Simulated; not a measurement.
**La5Zn2Sn: valence-band photoemission**

Wanted: projected DOS of La5Zn2Sn, weighted into photoemission and X-ray emission spectra, at several levels of theory. Spin–orbit coupling is left out of the bands throughout.

Program: an electronic-structure code. Level of theory: DFT, PBE, plane-wave PAW, default files, scalar-relativistic, in the first sound run; inputs show where later runs differ. Results are calculated unless marked as measured.

This is a report of a sequence of runs, with most program output left out.

## 1. Starting point

Symmetry: I4/mcm, No. 140, tetragonal system. The conventional cell has a = 8.328 Å, b = 8.328 Å, c = 14.334 Å, α = 90.00°, β = 90.00°, γ = 90.00°. La has 4 Zn at 3.30 Å and 2 Sn at 3.58 Å nearest. Nearest to La lie 3 Zn at 3.24 to 3.26 Å and 2 Sn at 3.43 Å and 1 La at 3.51 Å. Nearest to Sn lie 10 La at 3.43 to 3.58 Å. Zn has 1 Zn at 2.92 Å and 8 La at 3.24 to 3.30 Å nearest. Farther neighbours are not listed.

## 2. The base run

The base run gives the projected DOS, from which the spectra are built. The DOS is taken on a denser mesh than the density.

Input file input.yaml:

```yaml
crystal:
  lattice:
    - [-4.16385, 4.16385, 7.167]
    - [4.16385, -4.16385, 7.167]
    - [4.16385, 4.16385, -7.167]
  atoms:
    - { symbol: La, position: [0.5, 0.5, 0.0] }
    - { symbol: La, position: [0.0, 0.0, 0.0] }
    - { symbol: La, position: [0.01832, 0.51832, 0.8337] }
    - { symbol: La, position: [0.51832, 0.68462, 0.5] }
    - { symbol: La, position: [0.68462, 0.18462, 0.1663] }
    - { symbol: La, position: [0.18462, 0.01832, 0.5] }
    - { symbol: La, position: [0.48168, 0.31538, 0.5] }
    - { symbol: La, position: [0.98168, 0.48168, 0.1663] }
    - { symbol: La, position: [0.81538, 0.98168, 0.5] }
    - { symbol: La, position: [0.31538, 0.81538, 0.8337] }
    - { symbol: Sn, position: [0.75, 0.75, 0.0] }
    - { symbol: Sn, position: [0.25, 0.25, 0.0] }
    - { symbol: Zn, position: [0.87617, 0.62383, 0.5] }
    - { symbol: Zn, position: [0.37617, 0.87617, 0.25234] }
    - { symbol: Zn, position: [0.12383, 0.37617, 0.5] }
    - { symbol: Zn, position: [0.62383, 0.12383, 0.74766] }
kpoints:
  mp_grid: { grid: [6, 6, 6] }
  band_path:
    path:
      - [[0.0, 0.0, 0.0], [0.0, 0.0, 0.5], [0.25, 0.25, 0.25], [0.0, 0.5, 0.0], [0.0, 0.0, 0.0], [0.5, 0.5, -0.5], [0.334383, 0.665617, -0.334383]]
      - [[-0.334383, 0.334383, 0.334383], [0.0, 0.0, 0.0]]
      - [[0.0, 0.0, 0.5], [-0.168766, 0.168766, 0.5]]
      - [[0.5, 0.5, -0.168766], [0.5, 0.5, -0.5]]
    npoints: 6
scf:
  occupations: { method: fermi_dirac, width: 0.05 }
  n_extra_bands: 36
hamiltonian:
  xc: pbe
  pseudopotentials: { kind: paw }
output:
  forces: true
  stress: true
  dos:
    projected: true
    de: 0.05
    e_range: [-28, 12]
    nscf_kmesh: { grid: [10, 10, 10] }
  fatbands: true
```

On the command line:

```bash
> dft run input.yaml --threads 4 --pin off --max-ram 8192MiB --backend cpu --events-out ev --progress --plain --runs-dir out
```

It took 8.6 min on 4 threads of Arm Neoverse N1, shared host; peak memory 3.8 GiB.

This step gave:

```
free energy                                    : -87831.3821 eV
energy at zero smearing                        : -87831.2724 eV
smearing term TS                               : 0.2194 eV
Fermi energy                                   : 10.62 eV
symmetry operations                            : 16
pressure                                       : -0.2816 GPa
zero of energy                                 : Fermi level
share of occupied states in no projected shell : 0.0076 of the occupied states in the window
DOS at the Fermi level                         : 28.00 states/eV/cell
```

The electronic bands at the labelled points (eV, zero at the Fermi level; # counts the bands kept):

```csv
point,#40,#41,#42,#43,#44,#45,#46,#47
Γ,-0.33,-0.16,-0.16,-0.04,-0.04,0.08,0.13,0.13
halfway,-0.31,-0.16,-0.07,-0.05,0.01,0.10,0.14,0.14
X,-0.30,-0.16,0.00,0.07,0.12,0.13,0.30,0.32
halfway,-0.32,-0.22,0.05,0.06,0.09,0.15,0.22,0.28
P,-0.36,-0.13,-0.13,0.05,0.05,0.18,0.18,0.21
halfway,-0.27,-0.11,-0.11,-0.01,-0.01,0.18,0.18,0.32
N,-0.38,-0.12,-0.12,-0.05,-0.05,0.20,0.20,0.30
halfway,-0.31,-0.26,-0.11,-0.08,0.00,0.03,0.04,0.23
Γ,-0.33,-0.16,-0.16,-0.04,-0.04,0.08,0.13,0.13
halfway,-0.22,-0.18,-0.18,-0.18,-0.02,0.03,0.03,0.10
M,-0.23,-0.18,-0.08,-0.08,0.05,0.05,0.11,0.42
halfway,-0.38,-0.23,-0.10,0.02,0.05,0.08,0.20,0.23
S,-0.40,-0.14,-0.08,-0.03,-0.03,0.12,0.13,0.16
jump to S0,-0.40,-0.14,-0.08,-0.03,-0.03,0.12,0.13,0.16
halfway,-0.29,-0.20,-0.15,-0.07,0.03,0.06,0.08,0.29
Γ,-0.33,-0.16,-0.16,-0.04,-0.04,0.08,0.13,0.13
jump to X,-0.30,-0.16,0.00,0.07,0.12,0.13,0.30,0.32
halfway,-0.39,-0.17,-0.11,0.10,0.10,0.25,0.28,0.31
R,-0.40,-0.36,-0.18,0.06,0.08,0.15,0.21,0.23
jump to G,-0.40,-0.36,-0.18,0.06,0.08,0.15,0.21,0.23
halfway,-0.36,-0.29,-0.17,-0.09,0.05,0.11,0.17,0.32
M,-0.23,-0.18,-0.08,-0.08,0.05,0.05,0.11,0.42
```

Of the projections kept (La s, La d, La f, Sn s, Sn p, Zn s, Zn d, not projected), the largest for each band there; the rest of the weight can lie on other orbitals:

```
point        #40        #41        #42        #43        #44        #45        #46        #47
    Γ  La d 0.81  La d 0.80  La d 0.80  La d 0.58  La d 0.97  La d 0.44  La d 0.45  La d 0.45
    X  La d 0.52  La d 0.79  La d 0.54  La d 0.88  La d 0.85  La d 0.93  La d 0.68  La d 0.88
    P  La d 0.61  La d 0.81  La d 0.81  La d 0.76  La d 0.76  La d 0.73  La d 0.73  La d 0.92
    N  La d 0.77  La d 0.66  La d 0.66  La d 0.63  La d 0.63  La d 0.79  La d 0.79  La d 0.71
    Γ  La d 0.81  La d 0.80  La d 0.80  La d 0.58  La d 0.97  La d 0.44  La d 0.45  La d 0.45
    M  La d 0.68  La d 0.87  La d 0.58  La d 0.58  La d 0.93  La d 0.93  La d 0.68  La d 0.84
```

The DOS has structure finer than the step of the table below, so its rows give means over 1 eV, whole bins alone (the curve runs from -22.1 to 1.32 eV). Peaks (eV: height): total -20.6: 200, -17.0: 82.4, -16.3: 114, -6.8: 166; La 5d -1.9: 6.67, -1.2: 10.7, 0.1: 24.1, 0.9: 13.3; Zn 3d -6.8: 155; La 6s -4.6: 2.30, -2.2: 3.59, -1.9: 2.71, -1.2: 3.22; Sn 5p -2.2: 3.59, -1.9: 5.03, -1.5: 4.65, -0.8: 2.05.

* holds the states left over by the projection beside any projected weight of its own, shared among the starred shells. The DOS by E, zero at the Fermi level; means over each step; 7 of 12 lines; values in states/eV/cell:

```csv
E (eV),total,La 5d,Zn 3d,La 6s,Sn 5p,La 4f,Zn 4s
-21,17.5,0.0242,0,0.00541,2.0e-4,0.00205,2.2e-4
-20,2.50,0.00346,0,7.7e-4,2.9e-5,2.9e-4,3.1e-5
-19,0,0,0,0,0,0,0
-18,0,0,0,0,0,0,0
-17,30.6,0.434,0.0173,0.330,0.242,0.0151,0.138
-16,29.4,0.238,0.0178,0.0781,0.0385,0.0125,0.0215
-15,0,0,0,0,0,0,0
-14,0,0,0,0,0,0,0
-13,0,0,0,0,0,0,0
-12,0,0,0,0,0,0,0
-11,0,0,0,0,0,0,0
-10,0,0,0,0,0,0,0
-9,0,0,0,0,0,0,0
-8,0,0,0,0,0,0,0
-7,43.8,0.927,39.5,0.617,0.00137,0.0565,0.0485
-6,0.236,0.0376,0.0345,0.00987,1.4e-5,0.00147,4.7e-5
-5,3.07,0.621,0.0327,0.731,0.0201,0.0161,1.47
-4,2.32,0.756,0.0191,0.379,0.0117,0.0215,1.04
-3,2.86,1.07,0.0172,0.380,0.0990,0.0420,1.16
-2,10.2,4.26,0.0213,2.02,3.23,0.166,0.162
-1,12.8,8.03,0.0351,1.64,1.71,0.504,0.119
0,24.2,18.1,0.0873,1.34,0.727,2.07,0.210
```

Sums over each group's atoms; a table of it gives point samples, which can step over narrow peaks. Table of DOS of the group by E, zero at the Fermi level; 7 of 13 lines; values in states/eV:

```csv
E (eV),Zn13: Zn 3d,La3: La 5d,La1: La 5d,Sn11: Sn 5p,La3: La 6s,La3: La 4f,Zn13: Zn 4s
-18,0,0,0,0,0,0,0
-17,0.0301,0.612,0.111,0.500,0.406,0.0222,0.441
-16,0,0,0,0,0,0,0
-15,0,0,0,0,0,0,0
-14,0,0,0,0,0,0,0
-13,0,0,0,0,0,0,0
-12,0,0,0,0,0,0,0
-11,0,0,0,0,0,0,0
-10,0,0,0,0,0,0,0
-9,0,0,0,0,0,0,0
-8,0,0,0,0,0,0,0
-7,18.9,0.435,0.121,7.9e-4,0.575,0.0290,0.0392
-6,0,0,0,0,0,0,0
-5,0.00610,0.0519,0.0257,0.00387,0.119,0.00216,0.232
-4,0,0,0,0,0,0,0
-3,0,0,0,0,0,0,0
-2,0.0223,3.10,0.845,2.93,1.61,0.121,0.166
-1,0.0271,5.42,1.37,1.44,1.14,0.339,0.124
0,0.0821,14.8,4.36,0.894,1.33,1.60,0.233
1,0.0420,10.1,1.45,0.411,0.427,6.83,0.213
```

Simulated valence spectra by photon energy, shown to 13 eV, since a deeper line would dwarf them at some energies; the 100 % can be that line's tail at the edge; this run's widths, added to any smearing of the DOS itself: Gaussian 0.35 eV, Lorentzian 0.2 eV plus 0.08 an eV of depth. Intensity against binding energy, zero at the Fermi level; values in % of the maximum within 13 eV:

```csv
binding energy (eV),21.2 eV,100 eV,1486.7 eV,5950 eV,9251.7 eV
-1.0,2.83,0.426,1.41,4.21,4.86
-0.5,7.67,0.743,2.84,7.86,8.62
0.0,61.6,4.04,18.1,45.6,46.6
0.5,94.5,5.04,27.2,70.7,73.0
1.0,63.5,3.16,19.4,57.2,63.1
1.5,43.6,2.22,14.7,49.9,57.9
2.0,37.2,1.96,13.5,49.6,59.7
2.5,18.0,1.46,7.53,27.9,34.3
3.0,9.80,1.58,5.44,19.8,25.0
3.5,14.1,2.19,7.89,29.9,38.5
4.0,6.85,2.43,5.59,18.7,24.1
4.5,8.63,3.61,8.15,29.3,38.9
5.0,5.64,5.30,8.12,21.6,27.7
5.5,4.58,9.58,11.0,17.3,20.0
6.0,8.70,23.7,24.8,30.2,32.6
6.5,25.3,74.9,75.6,79.5,81.8
7.0,27.4,83.1,83.2,83.1,82.6
7.5,9.16,27.2,28.1,32.0,33.4
8.0,3.66,10.5,11.7,17.0,18.9
8.5,1.96,5.43,6.78,13.0,15.3
9.0,1.24,3.33,4.86,11.9,14.6
9.5,0.864,2.27,4.00,12.1,15.1
10.0,0.643,1.67,3.63,13.0,16.5
10.5,0.500,1.30,3.56,14.5,18.5
11.0,0.403,1.07,3.69,16.6,21.4
11.5,-,0.913,4.01,19.4,25.3
12.0,-,0.819,4.54,23.4,30.6
12.5,-,0.771,5.34,28.9,38.0
```

Maxima picked by a test of local sharpness, so broad peaks and shoulders can be missing; peaks within 0.45 eV of a curve's cut are left out. Valence peaks, by row:

```
photon energy (eV)  binding energy (eV)  height (% of the maximum within 13 eV)  main shell  its share (%)
              21.2                 6.75                                   33.08       Zn 3d          81.38
              21.2                 4.55                                   8.792       La 5d          86.83
              21.2                  3.4                                   14.48       La 5d           94.3
              21.2                 0.35                                     100       La 5d          97.45
               100                20.55                                   6.147       Sn 4d           95.1
               100                16.55                                   5.527       La 5p          89.15
               100                  6.8                                     100       Zn 3d          99.43
               100                 0.25                                   5.689       La 4f           76.7
              1487                20.55                                   76.14       Sn 4d          94.49
              1487                16.55                                   101.4       La 5p          95.24
              1487                  6.8                                     100       Zn 3d          93.93
              1487                 4.65                                    8.61       Zn 3d          39.37
              1487                 3.45                                   8.009       La 5d          40.06
              1487                 0.35                                   28.64       La 5d          79.97
              5950                 20.5                                   153.3       Sn 4d          81.07
              5950                16.55                                   678.8       La 5p          98.53
              5950                 6.75                                     100       Zn 3d          58.61
              5950                  4.6                                   30.46       Zn 4s          48.49
              5950                 3.45                                   30.51       Zn 4s          47.33
              5950                  1.8                                    52.9       La 5d          38.24
              5950                 0.35                                   73.01       La 5d          73.39
              9252                20.45                                   141.7       Sn 4d          71.69
              9252                16.55                                   912.8       La 5p          98.94
              9252                 6.75                                     100       Sn 5s          48.41
              9252                  4.6                                   40.56       Zn 4s          52.76
              9252                 3.45                                   39.28       Zn 4s          53.26
              9252                  1.8                                   62.62       Sn 5p          39.03
              9252                 0.35                                   74.59       La 5d          64.25
```

Shapes are the site's partial DOS without matrix elements, which overweights lines from ligand s bands. The intensity, Zn L-alpha by emission energy less the core level's binding energy, zero at the Fermi level; read off at these points:

```csv
emission energy less the core level's binding energy (eV),"intensity, Zn L-alpha (% of the unpolarised maximum)"
-22.0,0.174
-21.0,0.200
-20.0,0.233
-19.0,0.275
-18.0,0.337
-17.0,0.428
-16.0,0.513
-15.0,0.607
-14.0,0.770
-13.0,1.03
-12.0,1.45
-11.0,2.21
-10.0,3.77
-9.0,7.76
-8.0,23.1
-7.0,91.9
-6.8,99.6
-6.0,44.5
-5.0,11.8
-4.0,5.13
-3.0,2.84
-2.0,1.83
-1.0,1.35
0.0,1.02
1.0,0.680
```

Shapes are the site's partial DOS without matrix elements, which overweights lines from ligand s bands. Emission peaks, by row:

```
      line  energy (eV)  height (%)
Zn L-alpha         -6.8         100
```

The spectra weight each projected shell by its atomic cross section (Dirac–Hartree–Slater) and angular factor, for linear light with the analyser at 54.7° from the polarisation. Broadening, on top of any smearing of the DOS itself: a Gaussian of 0.35 eV and a Lorentzian of 0.2 eV plus 0.08 times the binding energy (full widths), Fermi edge at 20 K. Curves are cut 10 eV under the photon energy, above any shell that the free atom's threshold puts out of reach, or at the lower edge of the window: 11.2 eV at 21.2 eV, 22.1 eV at 100 eV, 22.1 eV at 1486.7 eV, 22.1 eV at 5950 eV and 22.1 eV at 9251.7 eV. A star in tables and legends marks shells that hold the states left over by the projection (0.8 % of the filled ones), a stand-in for orbitals that the files don't project on. Dipole terms alone, which is rough above 3 keV; no background, satellites or final-state effects.

Share of each shell in the spectrum's area (%), by photon energy:

```
shell  21.2 eV  100 eV  1486.7 eV  5950 eV  9251.7 eV
La 6s      0.1     0.2        0.5      1.2        1.6
La 5p      0.0     7.6       39.3     72.2       78.5
La 5d     80.1     0.7        6.9      4.3        3.1
La 4f      0.4     3.8        0.6      0.1        0.0
Sn 5s      0.0     0.2        0.8      1.8        2.4
Sn 5p      3.5     0.2        0.9      1.5        1.5
Sn 4d      0.0     9.6       31.0     14.2        9.5
Zn 4s      0.1     0.3        0.8      1.4        1.6
Zn 3d     15.5    77.5       19.2      3.2        1.6
```

Cross sections used, in Mb an electron:

```
shell  21.2 eV  100 eV  1486.7 eV  5950 eV  9251.7 eV
La 6s    0.022  0.0095     1.6e-4   1.2e-5     4.8e-6
La 5p        -   0.053     0.0016   8.5e-5     2.8e-5
La 5d      3.4   0.011     6.5e-4   1.2e-5     2.6e-6
La 4f     0.28    0.98     8.8e-4   3.1e-6     4.3e-7
Sn 5s   0.0091   0.032     6.1e-4   4.4e-5     1.8e-5
Sn 5p     0.64   0.012     3.7e-4   1.7e-5     5.4e-6
Sn 4d        -    0.20     0.0037   5.0e-5     1.0e-5
Zn 4s    0.018   0.026     4.0e-4   2.2e-5     7.9e-6
Zn 3d     0.39    0.78     0.0011   5.4e-6     8.4e-7
```

At the Fermi level the DOS is 28.00 states/eV a cell, and on the broadened curves La 5d holds 74 % of the total there.

[end of part 1 of 3]

[Logs are printed without paths, hosts, clocks, repeated set-up lines and the standing remarks that a program may print on its own settings, such as how far it seeks lower states.]

[Hosts, paths, dates, database ids (printed as entryN), source tags and the programs' standing remarks are cut or masked in the printed files.]

[Maps of the electrostatic potential energy from the program leave out the sawtooth potential of an applied field or a dipole correction, so their vacuum need not be flat; work functions include it.]

[Peak lists hold at most the 14 tallest peaks of each spectrum; further lines can be left out.]
